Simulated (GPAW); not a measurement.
## 1T-SiSTe monolayer: dipole along the normal against field, fitted and tested on a withheld row

System: 1T-SiSTe monolayer, 1 Te, 1 Si and 1 S in the cell. Cell as run: a = 3.532, b = 3.532, c = 16.999 Å, angles 90.0, 90.0, 120.0°, 3 atoms. From the study “Screening of a field by 1T-SiSTe monolayer”.

Method: GPAW, PAW setups; layer in a repeated cell with vacuum, relaxation of atoms and in-plane cell; induced dipole against applied field (GPAW 26.7.0). Settings shared by all rows: cutoff 400 eV. The relaxation of atoms and cell ran in a fully periodic cell without the dipole layer, so the atoms of this polar layer felt a small spurious field. The layer's cell and atoms come from the relaxation; spin-orbit coupling and temperature are left out.

The table, with one value held back:

```csv
field (V/Å),dipole along the normal (e·Å)
-0.2,-0.1058
-0.1,-0.0740
-0.05,-0.0581
0,-0.0424
0.05,-0.0262
0.1,?
0.2,0.0216
0.3,0.0535
```

Choose a law, fit it, and give the withheld dipole along the normal (field = 0.1 V/Å).

**Law.** In a weak field the induced dipole is proportional to the field, so the points should lie on a straight line whose intercept is the permanent dipole. In symbols, p = c0 + c1 F, with dipole along the normal in e·Å.

**Fit.** Least squares on 7 rows: the means are 0.0285714 for F and -0.0330571 for the value; the sums about the means are Sxx = 0.179286 and Sxy = 0.0571364. So c1 = Sxy/Sxx = 0.318689 and c0 = -0.0330571 − c1 × 0.0285714 = -0.042163.

```csv
field (V/Å),computed,fit,computed − fit
-0.2,-0.1058,-0.10590,0.00010
-0.1,-0.0740,-0.07403,0.00003
-0.05,-0.0581,-0.05810,0.00000
0,-0.0424,-0.04216,-0.00024
0.05,-0.0262,-0.02623,0.00003
0.2,0.0216,0.02157,0.00003
0.3,0.0535,0.05344,0.00006
```

The slope, 0.319 e Å²/V, is the response of the cell; times 14.40 eV Å it is a polarisability volume α of 4.59 Å³. Over the cell's area of 10.8 Å², 4πα/A = 5.34 Å, which in a slab model is d (1 − 1/ε).

**Prediction.** At field = 0.1 V/Å the law predicts -0.01029 e·Å. The computed value is -0.0103 e·Å, within one unit of its last digit of the prediction. The row lies between fitted rows, so this is an interpolation. The miss is of the size of the rounding of the printed values.

Wall times in the study that this comes from, which may hold more runs than are used here (GPAW, whole script, PBE, SiTeS, 3 atoms, k-mesh 9×9, cutoff 400 eV): 8 runs, 12 to 32 s each, on 1 thread of AMD EPYC 7B13 (Zen 3), shared host.

[Logs are printed without paths, hosts, clocks, repeated set-up lines and the standing remarks that a program may print on its own settings, such as how far it seeks lower states.]

[Hosts, paths, dates, database ids (printed as entryN), source tags and the programs' standing remarks are cut or masked in the printed files.]
